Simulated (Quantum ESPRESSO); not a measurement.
# Ionisation energy and electron affinity at BN(110), part 3 of 6

Wanted: ionisation energy, electron affinity and surface tilt of BN(110).

Quantum ESPRESSO 7.5; plane-wave DFT, PBE, GBRV ultrasoft pseudopotentials.

So far. Step 5 (Relaxation with pw.x): The relaxation lowers the energy by 121 meV an atom. On the free atoms the largest force ends at 0.027 eV/Å.

## (6) Self-consistent run of the relaxed slab

The relaxed slab, with empty bands to show its gap.

File scf.in:

```
&control
  prefix = 'scf'
  outdir = './out'
  pseudo_dir = './pseudo'
  calculation = 'scf'
  tprnfor = .true.
/
&system
  ibrav = 0
  nat = 18
  ntyp = 2
  ecutwfc = 40
  ecutrho = 200
  occupations = 'smearing'
  smearing = 'fd'
  degauss = 0.002
  nbnd = 44
/
&electrons
  conv_thr = 1e-08
  mixing_beta = 0.4
  electron_maxstep = 120
  mixing_mode = 'plain'
/
ATOMIC_SPECIES
  B   10.8100  b_pbe_v1.4.uspp.F.UPF
  N   14.0070  n_pbe_v1.2.uspp.F.UPF
CELL_PARAMETERS angstrom
  3.63000000000000 0.00000000000000 0.00000000000000
  0.00000000000000 2.56679761570717 0.00000000000000
  0.00000000000000 0.00000000000000 26.26719046282867
ATOMIC_POSITIONS crystal
  B   0.050188782100 0.000000000000 0.313415942000
  N   0.232963899500 0.500000000000 0.305306182900
  B   0.501719038400 0.500000000000 0.351608057800
  N   0.744078572600 0.000000000000 0.352521722700
  B   0.002115923100 0.000000000000 0.402979460300
  N   0.250848507100 0.500000000000 0.402593295600
  B   0.500000000000 0.500000000000 0.451140613600
  N   0.750000000000 0.000000000000 0.451140613600
  B   0.000000000000 0.000000000000 0.500000000000
  N   0.250000000000 0.500000000000 0.500000000000
  B   0.500000000000 0.500000000000 0.548859386400
  N   0.750000000000 0.000000000000 0.548859386400
  B   0.002115923100 0.000000000000 0.597020539700
  N   0.250848507100 0.500000000000 0.597406704400
  B   0.501719038400 0.500000000000 0.648391942200
  N   0.744078572600 0.000000000000 0.647478277300
  B   0.050188782100 0.000000000000 0.686584058000
  N   0.232963899500 0.500000000000 0.694693817100
K_POINTS automatic
  4 6 1 0 0 0
```

Launch:

```
> OMP_NUM_THREADS=1 mpirun -n 4 pw.x -nk 2 -in scf.in > scf.out
```

The log of the run:

```text
[banner, memory and clock lines left out]
Program PWSCF v.7.5 starts
[citation notice left out]

[...]
Message from routine setup:
[...]
bravais-lattice index     =            0
     lattice parameter (alat)  =       6.8597  a.u.
     unit-cell volume          =    1651.6137 (a.u.)^3
     number of atoms/cell      =           18
     number of atomic types    =            2
     number of electrons       =        72.00
     number of Kohn-Sham states=           44
     kinetic-energy cutoff     =      40.0000  Ry
     charge density cutoff     =     200.0000  Ry
     scf convergence threshold =      1.0E-08
     mixing beta               =       0.4000
     number of iterations used =            8  plain     mixing
     Exchange-correlation= SLA  PW   PBE  PBE
                           (   1   4   3   4   0   0   0)

[...]
PseudoPot. # 1 for B  read from file:
     ./pseudo/b_pbe_v1.4.uspp.F.UPF
     Pseudo is Ultrasoft + core correction, Zval =  3.0
     Generated by new atomic code, or converted to UPF format
     Using radial grid of  781 points,  4 beta functions with:
                l(1) =   0
                l(2) =   0
                l(3) =   1
                l(4) =   1
     Q(r) pseudized with  8 coefficients,  rinner =    1.100   1.100   1.100

     PseudoPot. # 2 for N  read from file:
     ./pseudo/n_pbe_v1.2.uspp.F.UPF
     Pseudo is Ultrasoft + core correction, Zval =  5.0
     Generated by new atomic code, or converted to UPF format
     Using radial grid of  729 points,  4 beta functions with:
                l(1) =   0
                l(2) =   0
                l(3) =   1
                l(4) =   1
     Q(r) pseudized with  8 coefficients,  rinner =    0.900   0.900   0.900

     atomic species   valence    mass     pseudopotential
     B                 3.00    10.81000     B ( 1.00)
     N                 5.00    14.00700     N ( 1.00)

      4 Sym. Ops. (no inversion) found

[...]
number of k points=    12  Fermi-Dirac smearing, width (Ry)=  0.0020
[...]
Dense  grid:    78793 G-vectors     FFT dimensions: (  32,  24, 225)

     Smooth grid:    56379 G-vectors     FFT dimensions: (  27,  20, 200)

     Initial potential from superposition of free atoms

     starting charge      71.9974, renormalised to      72.0000

     negative rho (up, down):  7.568E-05 0.000E+00
     Starting wfcs are   72 randomized atomic wfcs

     per-process dynamical memory:    53.2 Mb

     Self-consistent Calculation

     iteration #  1     ecut=    40.00 Ry     beta= 0.40
     Davidson diagonalization with overlap
     ethr =  1.00E-02,  avg # of iterations =  2.6

     negative rho (up, down):  9.006E-05 0.000E+00

     total energy              =    -239.80068198 Ry
     estimated scf accuracy    <       2.38938493 Ry

     iteration #  2     ecut=    40.00 Ry     beta= 0.40
[...]
negative rho (up, down):  2.208E-04 0.000E+00

[...]
total energy              =    -240.14874881 Ry
     estimated scf accuracy    <       0.17958893 Ry

     iteration #  3     ecut=    40.00 Ry     beta= 0.40
[...]
negative rho (up, down):  3.326E-04 0.000E+00

[...]
total energy              =    -240.15111462 Ry
     estimated scf accuracy    <       0.05578968 Ry

     iteration #  4     ecut=    40.00 Ry     beta= 0.40
[...]
negative rho (up, down):  3.970E-04 0.000E+00

[...]
total energy              =    -240.15440126 Ry
     estimated scf accuracy    <       0.00739092 Ry

     iteration #  5     ecut=    40.00 Ry     beta= 0.40
[...]
negative rho (up, down):  4.283E-04 0.000E+00

[...]
total energy              =    -240.15547433 Ry
     estimated scf accuracy    <       0.00129284 Ry

     iteration #  6     ecut=    40.00 Ry     beta= 0.40
[...]
negative rho (up, down):  4.516E-04 0.000E+00

[...]
total energy              =    -240.15560299 Ry
     estimated scf accuracy    <       0.00013910 Ry

[...]
iteration #  9     ecut=    40.00 Ry     beta= 0.40
[...]
negative rho (up, down):  4.752E-04 0.000E+00

[...]
total energy              =    -240.15565412 Ry
     estimated scf accuracy    <       0.00000456 Ry

     iteration # 10     ecut=    40.00 Ry     beta= 0.40
[...]
negative rho (up, down):  4.776E-04 0.000E+00

[...]
total energy              =    -240.15565470 Ry
     estimated scf accuracy    <       0.00000012 Ry

     iteration # 11     ecut=    40.00 Ry     beta= 0.40
[...]
negative rho (up, down):  4.789E-04 0.000E+00

[...]
total energy              =    -240.15565472 Ry
     estimated scf accuracy    <       0.00000037 Ry

     iteration # 12     ecut=    40.00 Ry     beta= 0.40
[...]
negative rho (up, down):  4.810E-04 0.000E+00

[...]
End of self-consistent calculation

          k = 0.0000 0.0000 0.0000 (  6987 PWs)   bands (ev):

   -19.1099 -18.5807 -17.7714 -16.6412 -15.2198 -14.0964 -13.7290 -13.5005
   -13.4837  -7.9058  -7.4805  -7.1205  -7.0976  -6.6329  -5.8154  -5.7579
    -5.3545  -4.2155  -4.1487  -4.0046  -3.7624  -3.4242  -3.2587  -3.2477
    -2.4610  -1.8950  -1.8507  -1.4714  -0.6593  -0.3503  -0.1705  -0.0792
     0.3902   0.6940   1.0707   1.1788   5.6138   6.3125   6.6338   6.9287
     7.4154   7.9219   8.0475   8.7462

          k = 0.0000 0.2357 0.0000 (  7046 PWs)   bands (ev):

   -18.6692 -18.1493 -17.3572 -16.2550 -14.8819 -13.8476 -13.6115 -13.3611
   -13.3480  -7.5445  -7.1500  -6.8851  -6.8170  -6.3306  -5.6443  -5.6114
    -5.4665  -5.3036  -5.0484  -4.7385  -4.0608  -3.9750  -3.8284  -3.2436
    -3.0439  -2.8374  -2.1319  -1.9807  -1.8550  -1.4727  -1.2473  -1.0646
    -0.7855  -0.3283   0.6656   0.7895   6.1945   6.3751   7.4388   7.8178
     8.0611   8.3277   8.6617   8.9562

[...]
the Fermi energy is     1.8097 ev

!    total energy              =    -240.15565480 Ry
     estimated scf accuracy    <          9.8E-10 Ry
     smearing contrib. (-TS)   =      -0.00000000 Ry
     internal energy E=F+TS    =    -240.15565480 Ry

     The total energy is F=E-TS. E is the sum of the following terms:
     one-electron contribution =   -5112.01083558 Ry
     hartree contribution      =    2582.34520808 Ry
     xc contribution           =     -76.56808031 Ry
     ewald contribution        =    2366.07805301 Ry

     convergence has been achieved in  12 iterations

     negative rho (up, down):  4.810E-04 0.000E+00

     Forces acting on atoms (cartesian axes, Ry/au):

     atom    1 type  1   force =     0.00058935    0.00000000   -0.00040685
     atom    2 type  2   force =     0.00083483    0.00000000   -0.00065756
     atom    3 type  1   force =     0.00028208    0.00000000   -0.00043972
     atom    4 type  2   force =     0.00040928    0.00000000   -0.00024677
     atom    5 type  1   force =    -0.00018091    0.00000000    0.00006681
     atom    6 type  2   force =    -0.00013319    0.00000000   -0.00004946
     atom    7 type  1   force =    -0.00198771    0.00000000   -0.00061934
     atom    8 type  2   force =    -0.00205177    0.00000000    0.00174542
     atom    9 type  1   force =     0.00302100    0.00000000    0.00000000
     atom   10 type  2   force =     0.00145508    0.00000000    0.00000000
     atom   11 type  1   force =    -0.00198771    0.00000000    0.00061934
     atom   12 type  2   force =    -0.00205177    0.00000000   -0.00174542
     atom   13 type  1   force =    -0.00018091    0.00000000   -0.00006681
     atom   14 type  2   force =    -0.00013319    0.00000000    0.00004946
     atom   15 type  1   force =     0.00028208   -0.00000000    0.00043972
     atom   16 type  2   force =     0.00040928    0.00000000    0.00024677
     atom   17 type  1   force =     0.00058935    0.00000000    0.00040685
     atom   18 type  2   force =     0.00083483    0.00000000    0.00065756

     Total force =     0.006231     Total SCF correction =     0.000044

[...]
```

It took 27 s on 4 MPI ranks of Arm Neoverse V1, shared host; peak memory 0.4 GiB; 1.8 min of CPU time.

This step gave:

| Quantity | Value |
| --- | --- |
| Fermi energy | 1.810 eV |
| valence top, on the run's zero | 1.179 eV |
| conduction bottom, on the run's zero | 3.673 eV |
| gap by band count | 2.494 eV |

The program's own clock; routines nest. Time by routine:

| routine | wall time (s) | calls |
| --- | --- | --- |
| PWSCF | 26.13 | 1 |
| electrons | 24.52 | 1 |
| c_bands | 21.38 | 12 |
| cegterg | 19.89 | 72 |
| h_psi | 13 | 397 |
| fftw | 9.54 | 21754 |
| vloc_psi | 8.96 | 397 |
| calbec | 2.89 | 493 |
| sum_band | 2.52 | 12 |
| h_psi:calbec | 2.02 | 397 |
| add_vuspsi | 1.97 | 397 |
| s_psi | 1.96 | 397 |
| init_run | 1.11 | 1 |
| wfcinit | 0.9 | 1 |

The run needed 12 iterations to bring the estimated error under 1e-08 Ry; the largest force on any atom, held or free, is 0.08 eV/Å.

## (7) Electrostatic potential of the relaxed slab

File pot.in:

```
&inputpp
  prefix = 'scf'
  outdir = './out'
  filplot = 'pot.dat'
  plot_num = 11
/
```

Launch:

```
> OMP_NUM_THREADS=1 mpirun -n 4 pp.x -in pot.in > pot.out
```

The log of the run:

```text
[banner, memory and clock lines left out]
Program POST-PROC v.7.5 starts
[citation notice left out]

[...]
./out/scf.save/

[...]
negative rho (up, down):  4.810E-04 0.000E+00

     Calling punch_plot, plot_num =  11
     Writing data to file  pot.dat
     Message from routine chdens:
     namelist plot not found or invalid, exiting
```

Elapsed: 0.8 s, on 4 MPI ranks; peak memory 0.1 GiB; 2.9 s of CPU time.

Read from the output:

* slope of the potential above: 5.19e-6 eV/Å
* upper vacuum line continued to the top atoms, over the valence top: 6.666 eV
* slope of the potential below: 4.25e-6 eV/Å
* lower vacuum line continued to the bottom atoms, over the valence top: 6.666 eV
* vacuum level at the upper face over the valence top of the mesh: 6.666 eV
* vacuum level at the lower face over the valence top of the mesh: 6.666 eV

The potential energy, planar mean oscillates, so the rows of the table below give means over windows of 1.28 Å about each position, cut where the curve ends. Its maxima inside the range that stand out by 2 % of the span (Å: eV): 8.6: -6.80, 9.9: -3.20, 11.2: -4.00, 12.5: -3.83, 13.8: -3.83, 15.1: -4.00, 16.3: -3.20, 17.6: -6.80. Its minima: 8.2: -13.0, 9.2: -15.4, 10.6: -14.9, 11.9: -14.9, 13.2: -14.9, 14.4: -14.9, 15.6: -14.9, 17.0: -15.4, 18.1: -13.0.

Electrostatic potential energy of an electron; zero at the highest filled level of the SCF mesh. Potential energy, planar mean against z; means over each step:

| z (Å) | potential energy, planar mean (eV) |
| --- | --- |
| 0.64 | 6.67 |
| 1.92 | 6.67 |
| 3.20 | 6.67 |
| 4.48 | 6.67 |
| 5.76 | 6.63 |
| 7.04 | 4.26 |
| 8.32 | -9.42 |
| 9.60 | -9.16 |
| 10.88 | -9.40 |
| 12.16 | -9.37 |
| 13.44 | -9.37 |
| 14.72 | -9.46 |
| 16.00 | -8.97 |
| 17.28 | -10.8 |
| 18.56 | -4.31 |
| 19.84 | 6.35 |
| 21.12 | 6.66 |
| 22.40 | 6.67 |
| 23.68 | 6.67 |
| 24.96 | 6.67 |

The vacuum is flat to 0.1 meV/Å, so its level is well defined. Inside the slab the curve depends on the local part of the pseudopotentials; only the vacuum level has a meaning of its own.

## (8) Planar and running averages

average.x takes the planar mean and smooths it over a window of one repeat.

File avg.in:

```
1
pot.dat
1.0
409
3
4.8505445110
```

Launch:

```
> OMP_NUM_THREADS=1 average.x < avg.in > avg.out
```

The log of the run:

```text
[banner, memory and clock lines left out]
Program AVERAGE v.7.5 starts
[citation notice left out]

[...]
Reading header from file  pot.dat
     Reading data from file  pot.dat
     Output written to file avg.dat

[...]
```

Run time: 0.52 s. Hardware: 1 MPI rank; peak memory 0.11 GiB.

Read from the output:

| Property | Result |
| --- | --- |
| average.x's running mean in the middle layers, on the run's own zero | -8.210 eV |
| mean potential by an exact Fourier window in the middle layers, on the run's own zero | -8.212 eV |

Electrostatic potential energy of an electron; zero at the highest filled level of the SCF mesh; window 2.5668 Å. Potential energy, running mean against z:

z (Å), potential energy, running mean (eV) and a bar from the least value:
```
        0       6.67 ##############################
        1       6.67 ##############################
        2       6.67 ##############################
        3       6.67 ##############################
        4       6.67 ##############################
        5       6.65 ##############################
        6       6.37 #############################
        7       1.56 #####################
        8      -5.13 ########
        9      -9.42 #
       10      -9.59 
       11      -9.33 #
       12      -9.33 #
       13      -9.25 #
       14      -9.46 
       15      -9.46 
       16      -9.23 #
       17      -9.71 
       18      -7.23 #####
       19      -0.21 #################
       20       5.95 #############################
       21       6.64 ##############################
       22       6.66 ##############################
       23       6.67 ##############################
       24       6.67 ##############################
       25       6.67 ##############################
       26       6.67 ##############################
```

Where the running mean is not flat inside, average.x's window, rounded to the grid, doesn't match the spacings there.

(Part 3 of 6 ends here.)

[Logs are printed without paths, hosts, clocks, repeated set-up lines and the standing remarks that a program may print on its own settings, such as how far it seeks lower states.]

[Hosts, paths, dates, database ids (printed as entryN), source tags and the programs' standing remarks are cut or masked in the printed files.]

[Maps of the electrostatic potential energy from the unnamed code leave out the sawtooth potential of an applied field or a dipole correction, so their vacuum need not be flat; planar profiles and work functions include it.]
